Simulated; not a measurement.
# The stack of 1T-TaS2 under blue phosphorene, shifted by a third of the diagonal between two gates

How do the bands of the stack of 1T-TaS2 under blue phosphorene, shifted by a third of the diagonal follow a displacement field between two gates?

Program: an electronic-structure code. Level of theory: plane-wave DFT, PBE-D3(BJ), built-in PAW, in the first sound run; inputs show where later runs differ. Results are calculated unless marked as measured.

Report form: the programs' logs are mostly left out.

### 1. The structure

The cell holds 5 atoms: 2 S, 1 Ta and 2 P. Cell: a = 3.310 Å, b = 3.310 Å, c = 46.628 Å, α = 90.0°, β = 90.0°, γ = 120.0°. Regions: layer 1: 1T-TaS2, 3 atoms (2 S and 1 Ta); layer 2: blue phosphorene, 2 atoms (2 P). Vacuum lies along c.

### 2. Relaxing the slab

The starting cell is a guess, so the in-plane lattice and the atoms are relaxed first, with the slab cut off from its images along the normal.

Input file input.yaml:

```yaml
crystal:
  lattice:
    - [3.31, 0.0, 0.0]
    - [-1.655, 2.8665440865, 0.0]
    - [0.0, 0.0, 46.6279602428]
  atoms:
    - { symbol: S, position: [0.6666666667, 0.3333333333, 0.4160593751] }
    - { symbol: Ta, position: [0.0, 0.0, 0.4534613998], spin: 1.0 }
    - { symbol: S, position: [0.3333333333, 0.6666666667, 0.4908634246] }
    - { symbol: P, position: [0.0, 0.0, 0.5573471391] }
    - { symbol: P, position: [0.6666666667, 0.3333333333, 0.5839406249] }
  periodic: [true, true, false]
magnetization:
  spin_polarized: true
kpoints:
  mp_grid: { grid: [12, 12, 1] }
hamiltonian:
  xc: pbe
  dispersion: d3bj
scf:
  occupations: { method: fermi_dirac, width: 0.05 }
  convergence: { dr2_threshold: 1.0e-09 }
relax:
  f_tol: 0.004
  max_steps: 90
  cell: {}
output:
  write_potential: true
  write_density: true
  volumetric_format: npy
```

Launch:

```console
> dft run input.yaml --threads 8 --pin off --max-ram 12288MiB --backend cpu --events-out ev --progress --plain --runs-dir out
```

It took 50 s on 8 threads of Intel Xeon 6975P-C (Granite Rapids), shared host; peak memory 1.3 GiB.

Relaxation path:

```tsv
step	energy less that of the first step (eV)	largest force component (eV/Å)	volume (Å³)
1	0.0000	2.4462	442.42
2	-0.4871	0.1662	439.98
3	-0.5190	0.0687	440.83
4	-0.5129	0.1646	440.26
5	-0.5233	0.0677	440.85
6	-0.5237	0.0394	440.23
7	-0.5238	0.0096	440.60
8	-0.5238	0.0003	440.57
9*	-0.5237	0.0003	440.57
```

Relaxation steps marked * repeat the geometry before them on a plane-wave basis chosen anew for their cell, so energy and pressure can jump there. Relaxation step 4 was tried and not accepted.

The run keeps the 6 symmetry operations that it works with, so distortions that break them were not tested.

```tsv
cell as run	before	after	change
a (Å)	3.310	3.303	-0.2 %
b (Å)	3.310	3.303	-0.2 %
```

The atoms that moved most (Å, along periodic axes as changes of fractional coordinates times the final cell, across vacuum about the mean position):

```tsv
atom	dx	dy	dz	length
S1	0.000	0.000	0.371	0.371
P5	0.000	0.000	-0.292	0.292
P4	0.000	0.000	-0.280	0.280
Ta2	0.000	0.000	0.194	0.194
S3	0.000	0.000	0.006	0.006
```

Final coordinates:

```xyz
5
Lattice="3.3031 0.0000 0.0000 -1.6515 2.8605 0.0000 0.0000 0.0000 46.6280" Properties=species:S:1:pos:R:3
S     1.6515    0.9535   19.7715
Ta    0.0000    0.0000   21.3383
S     0.0000    1.9070   22.8936
P     0.0000    0.0000   25.7082
P     1.6515    0.9535   26.9363
```

This step gave:

* energy at zero smearing: -13252.3389 eV

The lattice constant a goes from 3.310 to 3.303 Å.

### 3. Gated layer, displacement field 0, start network

The slab is cut off from its images along the normal. Two sheets of opposite charge stand for the gates, so the stack stays neutral in a displacement field; barriers ahead of the sheets keep electrons from leaking to them. The uncharged case sets the zero.

The cell differs from the one that the last finished run ended in (c 46.628 → 44.965 Å).

Input file input.yaml:

```yaml
crystal:
  lattice:
    - [3.303061936, 0.0, 0.0]
    - [-1.651530968, 2.8605355469, 0.0]
    - [0.0, 0.0, 44.9647996122]
  atoms:
    - { symbol: S, position: [0.6666666667, 0.3333333333, 0.4203287941] }
    - { symbol: Ta, position: [0.0, 0.0, 0.4551741643] }
    - { symbol: S, position: [0.3333333333, 0.6666666667, 0.4897622627] }
    - { symbol: P, position: [0.0, 0.0, 0.5523588423] }
    - { symbol: P, position: [0.6666666667, 0.3333333333, 0.5796712059] }
  periodic: [true, true, false]
  symmetry: { detect: true }
kpoints:
  mp_grid: { grid: [48, 48, 1] }
  band_path:
    path: [[0, 0, 0], [0.5, 0, 0], [0.33333333, 0.33333333, 0], [0, 0, 0]]
    npoints: 16
hamiltonian:
  xc: pbe
  dispersion: d3bj
scf:
  occupations: { method: fermi_dirac, width: 0.02585 }
  convergence: { dr2_threshold: 1.0e-10 }
output:
  forces: true
  eigenvalues: true
  dos: { projected: true, e_range: [-3, 3], de: 0.01 }
  write_potential: true
  write_density: true
  volumetric_format: npy
  elf: true
external_charges:
  - { charge: 0, barrier: 10, axis: 3, height: 29.565, sigma: 0.25 }
  - { charge: 0, barrier: 10, axis: 3, height: 15.4, sigma: 0.25 }
```

The job ended after 35 s (8 threads; peak memory 2.2 GiB; 4.4 min of CPU time).

Numbers from this step:

* energy at zero smearing: -13252.3422 eV
* potential beyond the upper barrier and gate, less the barrier, from the Fermi level: 4.989 eV

Running mean over a fixed 2.7 Å (it still follows the layers) of the planar mean; beyond a gate it holds the 10 eV model barrier. Electron's electrostatic potential energy less the Fermi level against z:

z (Å), electron's electrostatic potential energy less the Fermi level (eV) and a bar from the least value:
```
        4       15.1 ##############################
        5       15.1 ##############################
        6       15.1 ##############################
        7       15.1 ##############################
        8       15.1 ##############################
        9       15.1 ##############################
       10       15.1 ##############################
       11       15.1 ##############################
       12       15.1 ##############################
       13       15.1 ##############################
       14       14.9 ##############################
       15       11.6 ##########################
       16        7.9 #####################
       17        4.3 #################
       18       -0.1 ############
       19       -5.8 ######
       20      -10.5 
       21      -10.5 
       22       -5.4 ######
       23       -1.4 ###########
       24       -3.1 #########
       25       -8.3 ###
       26       -7.7 ###
       27       -1.8 ##########
       28        4.0 #################
       29        7.8 #####################
       30       11.6 ##########################
       31       14.8 ##############################
       32       15.0 ##############################
       33       15.0 ##############################
       34       15.0 ##############################
       35       15.0 ##############################
       36       15.0 ##############################
       37       15.0 ##############################
       38       15.0 ##############################
       39       15.0 ##############################
       40       15.0 ##############################
       41       15.0 ##############################
```

The density of states has structure finer than the step of the table below, so its rows give means over 0.1 eV, whole bins alone (the curve runs from -3 to 1.99 eV). Peaks (eV: height): -2.95: 5.84, -2.46: 4.13, -2.23: 6.41, -1.89: 4.09, -0.88: 7.21, 0.88: 4.75, 1.26: 3.64.

Density of states against energy, zero at the Fermi level; means over each step:

energy (eV), density of states (states/eV a cell) and a bar from the least value:
```
     -2.9       4.78 ##############################
     -2.8       3.24 ##################
     -2.7       2.97 ################
     -2.6       2.48 #############
     -2.5       2.94 ################
     -2.4       3.12 ##################
     -2.3       3.66 ######################
     -2.2       4.28 ##########################
     -2.1       3.09 #################
     -2.0       3.09 #################
     -1.9       3.57 #####################
     -1.8       2.19 ###########
     -1.7       1.68 #######
     -1.6       1.54 ######
     -1.5       1.46 #####
     -1.4       1.31 ####
     -1.3       1.24 ###
     -1.2       1.74 #######
     -1.1       2.09 ##########
     -1.0       2.77 ###############
     -0.9       4.42 ###########################
     -0.8       0.87 #
     -0.7       0.88 #
     -0.6       0.89 #
     -0.5       0.86 #
     -0.4       0.92 #
     -0.3       0.99 ##
     -0.2       1.06 ##
     -0.1       1.13 ###
      0.0       1.23 ###
      0.1       1.37 ####
      0.2       1.65 ######
      0.3       2.38 ############
      0.4       1.24 ###
      0.5       0.78 
      0.6       0.87 #
      0.7       0.89 #
      0.8       1.56 ######
      0.9       3.57 #####################
      1.0       2.94 ################
      1.1       2.37 ############
      1.2       2.74 ###############
      1.3       2.63 ##############
      1.4       1.96 #########
      1.5       1.68 #######
      1.6       1.88 ########
      1.7       2.44 ############
      1.8       2.70 ##############
      1.9       2.83 ###############
```

Projected DOS per atom over height of the atomic layer and energy from the Fermi level. Layers: S Ta S P P from below.

Values in states/eV, 22 rows by 5 columns, each cell a mean:
```
0.19 1.04 0.18 0.62 0.59
0.17 0.89 0.16 0.40 0.39
0.16 0.81 0.18 0.30 0.31
0.29 1.09 0.29 0.41 0.42
0.34 1.09 0.34 0.49 0.49
0.19 0.68 0.19 0.09 0.10
0.12 0.52 0.12 0.01 0.02
0.23 1.34 0.24 0.04 0.04
0.20 0.84 0.19 0.03 0.03
0.18 0.65 0.17 0.02 0.03
0.17 0.54 0.15 0.02 0.03
0.19 0.46 0.16 0.02 0.02
0.43 0.60 0.26 0.72 0.69
0.24 0.52 0.21 0.63 0.64
0.13 0.17 0.14 0.44 0.44
0.16 0.13 0.16 0.51 0.50
0.38 0.21 0.36 0.53 0.53
0.86 0.30 0.78 0.62 0.64
0.91 0.27 0.85 0.83 0.89
1.00 0.32 0.87 0.37 0.42
1.03 0.33 0.83 0.26 0.26
1.65 0.42 1.37 0.37 0.41
```
Columns: height of the atomic layer (Å) from 18.9 to 26.1 (not evenly spaced); rows upwards: energy from the Fermi level (eV) from -2.98 to 1.97.

The electronic bands at the labelled points (eV, zero at the Fermi level):

```tsv
point	band 14	band 15	band 16	band 17	band 18	band 19	band 20	band 21
Γ	-1.39	-0.97	-0.56	-0.56	0.26	0.26	0.57	2.44
halfway	-2.69	-2.28	-1.83	-1.01	-0.51	1.09	1.80	1.85
M	-3.48	-3.04	-2.20	-1.81	-1.24	0.83	2.40	2.82
halfway	-3.57	-3.52	-2.92	-2.27	0.01	1.95	2.41	2.79
K	-3.74	-3.57	-2.85	-2.64	1.00	1.56	1.72	1.86
halfway	-3.29	-3.14	-2.09	-1.00	0.34	0.80	2.35	2.66
Γ	-1.39	-0.97	-0.56	-0.56	0.26	0.26	0.57	2.44
```

Valence density in the ca plane at fractional y = 0.333, with atoms of S and P within 0.2 Å of it. It is the smooth field of the valence electrons, not physical close to the nuclei.

Ten even steps from '0' (0.0 e/Å³) to '9' (1.1 e/Å³), each cell a mean:
```
00000002477632222221000011345543100000000000
00000014899952111100000001255455200000000000
00000016944962110000000001253136310000000000
00000015977952111000000001254246310000000000
00000013689742111111000001246554200000000000
00000001244433322332100012344432100000000000
00000000112234544553210123332210000000000000
00000000011235654554210123332110000000000000
00000000123334433443100112333221000000000000
```
Columns run along c (16.0 Å, from fractional 0.34 to 0.70 of the cell), rows up along a (3.3 Å). Atoms in or near the plane, at fractional coordinates: S at (0.42, 0.67), P at (0.58, 0.67).

ELF in the ca plane at fractional y = 0.333, with atoms of S and P within 0.2 Å of it. It is the smooth field of the valence electrons, not physical close to the nuclei.

Ten even steps from '0' (0.00) to '9' (0.97), each cell a mean:
```
00001468888752113444200134677788875210000000
00013689865774211111000012465369998520000000
00024799821675311000000001451029998631000000
00014789833775211100000002463049998631000000
00002578887863112332100023577679987410000000
00000246777631114666410245677777653100000000
00000001233212224787621467665432100000000000
00000000112112224788621477654311000000000000
00000023566421224777520366666554421000000000
```
Columns run along c (16.0 Å, from fractional 0.34 to 0.70 of the cell), rows up along a (3.3 Å). Atoms in or near the plane, at fractional coordinates: S at (0.42, 0.67), P at (0.58, 0.67).

Electrostatic potential energy in the ca plane at fractional y = 0.333, with atoms of S and P within 0.2 Å of it. With pseudopotentials it is smooth inside the atoms' cores, unlike the true potential.

Ten even steps from '0' (-44 eV) to '9' (10 eV), each cell a mean:
```
99999999999888888764456666677777777776533577
99999999999888887740004677777777777776200157
99999999999888887620103677777777777775000047
99999999999888887630004677777777777775100057
99999999999888887752135666777777777776411367
99999999999888888776666655666777777766655677
99999999999888888877776544566677777656677777
99999999999888888877776434565667777655677777
99999999999888888777766545666677777666666777
```
Columns run along c (16.0 Å, from fractional 0.26 to 0.62 of the cell; values clipped at the 3rd and 97th percentile), rows up along a (3.3 Å). Atoms in or near the plane, at fractional coordinates: S at (0.42, 0.67), P at (0.58, 0.67).

There is no gap.

### 4. Gated layer, displacement field 0.543 V/nm

Changes to input.yaml since step 3:

```diff
@@ -27,3 +27,2 @@
   eigenvalues: true
-  dos: { projected: true, e_range: [-3, 3], de: 0.01 }
   write_potential: true
@@ -31,5 +30,6 @@
   volumetric_format: npy
-  elf: true
 external_charges:
   - { charge: 0, barrier: 10, axis: 3, height: 29.565, sigma: 0.25 }
+  - { charge: -0.002835, axis: 3, height: 31.065, sigma: 0.5 }
   - { charge: 0, barrier: 10, axis: 3, height: 15.4, sigma: 0.25 }
+  - { charge: 0.002835, axis: 3, height: 13.9, sigma: 0.5 }
```

Run time: 37 s. Hardware: 8 threads; peak memory 2.2 GiB; 4.8 min of CPU time.

This step gave:

```
energy at zero smearing                                                             : -13252.3421 eV
potential beyond the upper barrier and gate, less the barrier, from the Fermi level : 5.213 eV
```

The electronic bands at the labelled points (eV, zero at the Fermi level):

```tsv
point	band 14	band 15	band 16	band 17	band 18	band 19	band 20	band 21
Γ	-1.37	-0.96	-0.56	-0.56	0.26	0.26	0.57	2.46
halfway	-2.68	-2.28	-1.83	-0.99	-0.50	1.10	1.80	1.85
M	-3.46	-3.04	-2.18	-1.81	-1.24	0.85	2.42	2.82
halfway	-3.55	-3.51	-2.93	-2.25	0.01	1.97	2.42	2.80
K	-3.73	-3.58	-2.83	-2.63	1.02	1.56	1.72	1.86
halfway	-3.29	-3.14	-2.09	-0.98	0.34	0.80	2.36	2.67
Γ	-1.37	-0.96	-0.56	-0.56	0.26	0.26	0.57	2.46
```

There is no gap.

Of the bands kept, 1 crosses the Fermi level on this path.

### 5. Gated layer, displacement field 1.09 V/nm

Changes to input.yaml since step 4:

```diff
@@ -32,4 +32,4 @@
   - { charge: 0, barrier: 10, axis: 3, height: 29.565, sigma: 0.25 }
-  - { charge: -0.002835, axis: 3, height: 31.065, sigma: 0.5 }
+  - { charge: -0.005669, axis: 3, height: 31.065, sigma: 0.5 }
   - { charge: 0, barrier: 10, axis: 3, height: 15.4, sigma: 0.25 }
-  - { charge: 0.002835, axis: 3, height: 13.9, sigma: 0.5 }
+  - { charge: 0.005669, axis: 3, height: 13.9, sigma: 0.5 }
```

Elapsed: 39 s, on 8 threads; peak memory 2.2 GiB.

There is no gap.

### 6. Gated layer, displacement field 2.17 V/nm

Changes to input.yaml since step 5:

```diff
@@ -27,2 +27,3 @@
   eigenvalues: true
+  dos: { projected: true, e_range: [-3, 3], de: 0.01 }
   write_potential: true
@@ -30,6 +31,7 @@
   volumetric_format: npy
+  elf: true
 external_charges:
   - { charge: 0, barrier: 10, axis: 3, height: 29.565, sigma: 0.25 }
-  - { charge: -0.005669, axis: 3, height: 31.065, sigma: 0.5 }
+  - { charge: -0.011338, axis: 3, height: 31.065, sigma: 0.5 }
   - { charge: 0, barrier: 10, axis: 3, height: 15.4, sigma: 0.25 }
-  - { charge: 0.005669, axis: 3, height: 13.9, sigma: 0.5 }
+  - { charge: 0.011338, axis: 3, height: 13.9, sigma: 0.5 }
```

Elapsed: 28 s, on 8 threads; peak memory 2.2 GiB.

The density of states has structure finer than the step of the table below, so its rows give means over 0.2 eV, whole bins alone (the curve runs from -3 to 1.99 eV). Peaks (eV: height): -2.95: 6.04, -2.44: 4.92, -2.22: 4.18, -2.13: 4.66, -1.89: 4.27, -0.82: 8.43, 0.95: 3.86.

Table of density of states by energy, zero at the Fermi level; means over each step:

energy (eV), density of states (states/eV a cell) and a bar from the least value:
```
     -2.8       3.47 ############################
     -2.6       2.60 ###################
     -2.4       3.03 ########################
     -2.2       3.62 ##############################
     -2.0       3.42 ############################
     -1.8       2.44 #################
     -1.6       1.55 ########
     -1.4       1.38 ######
     -1.2       1.59 ########
     -1.0       2.36 #################
     -0.8       2.87 ######################
     -0.6       0.87 #
     -0.4       0.93 #
     -0.2       1.06 ###
      0.0       1.23 ####
      0.2       1.76 ##########
      0.4       1.40 ######
      0.6       0.82 
      0.8       1.54 ########
      1.0       2.98 #######################
      1.2       2.68 ####################
      1.4       2.07 #############
      1.6       1.75 ##########
      1.8       2.56 ###################
```

There is no gap.

[end of part 1 of 2]

[Logs are printed without paths, hosts, clocks, repeated set-up lines and the standing remarks that a program may print on its own settings, such as how far it seeks lower states.]

[Hosts, paths, dates, database ids (printed as entryN), source tags and the programs' standing remarks are cut or masked in the printed files.]

[Maps of the electrostatic potential energy from the program leave out the sawtooth potential of an applied field or a dipole correction, so their vacuum need not be flat; planar profiles and work functions include it.]

[The density of states shown here was stored with 400 of the rows of the run's finer table, so its peaks can read low, often by over a quarter, or be missed, and its means over a window can be off by a tenth or more.]
